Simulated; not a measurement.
# Calculated records

### BiP (model cell, started as wurtzite): phonons and vibrational spectra

Symmetry: P6_3mc, No. 186, hexagonal system. The conventional cell has a = 4.903 Å, b = 4.903 Å, c = 6.170 Å, α = 90.00°, β = 90.00°, γ = 120.00°. Nearest to Bi lie 4 P at 2.71 to 2.86 Å. Nearest to P lie 4 Bi at 2.71 to 2.86 Å. Farther neighbours are not listed.

```
Bi P
1.0
     4.90301    0.00000    0.00000
    -2.45150    4.24613    0.00000
     0.00000    0.00000    6.16968
Bi P
2 2
Direct
  0.33333 0.66667 0.96779
  0.66667 0.33333 0.46779
  0.33333 0.66667 0.40721
  0.66667 0.33333 0.90721
```

```
method                                                  : DFT PBE, scalar-relativistic, plane waves, PAW
program                                                 : unnamed code
settings of one run                                     : cutoff 420 eV, 10×10×4 k-mesh, 2×2×1 q-mesh, Gaussian occupations, smearing width 0.02 eV
cost                                                    : 3 runs, 3 min in all on 4 threads of Arm Neoverse V1, shared host (the runs of this entry)
notes                                                   : The structure was built from a prototype and need not be the compound’s stable phase. The program’s warnings: phonon interpolation lacks dipole term and vibrations at or below zero. The q mesh is too sparse to interpolate, so only the solved wavevectors are given. Where the field response was not run the interpolation lacks the dipole term, so the LO-TO splitting is missing from branches, density of states and sums. Spin-orbit coupling is left out, which can matter for the heavy elements here. The starting cell was built on a prototype and not taken from a measurement, so the phase need not exist. [rest of the remark cut]
space group after relaxation (within 0.01 Å)            : P6_3mc
volume per atom                                         : 32.1 Å³
gap on the k-mesh                                       : 0.191 eV
highest optical mode at the zone centre (no LO-TO term) : 252 cm⁻¹
lowest optical zone-centre mode                         : 39.1 cm⁻¹
lowest mode on the q mesh (acoustic modes at Γ apart)   : -1.6 cm⁻¹
imaginary modes on the 2×2×1 q mesh                     : one or more, weakly
```

No mode is clearly imaginary at the 2 irreducible wavevectors solved, but the lowest, 1.6i cm⁻¹, is too near zero to call. Without the field, the optical modes at Γ span 39 to 252 cm⁻¹.

[Logs are printed without paths, hosts, clocks, repeated set-up lines and the standing remarks that a program may print on its own settings, such as how far it seeks lower states.]

[Hosts, paths, dates, database ids (printed as entryN), source tags and the programs' standing remarks are cut or masked in the printed files.]
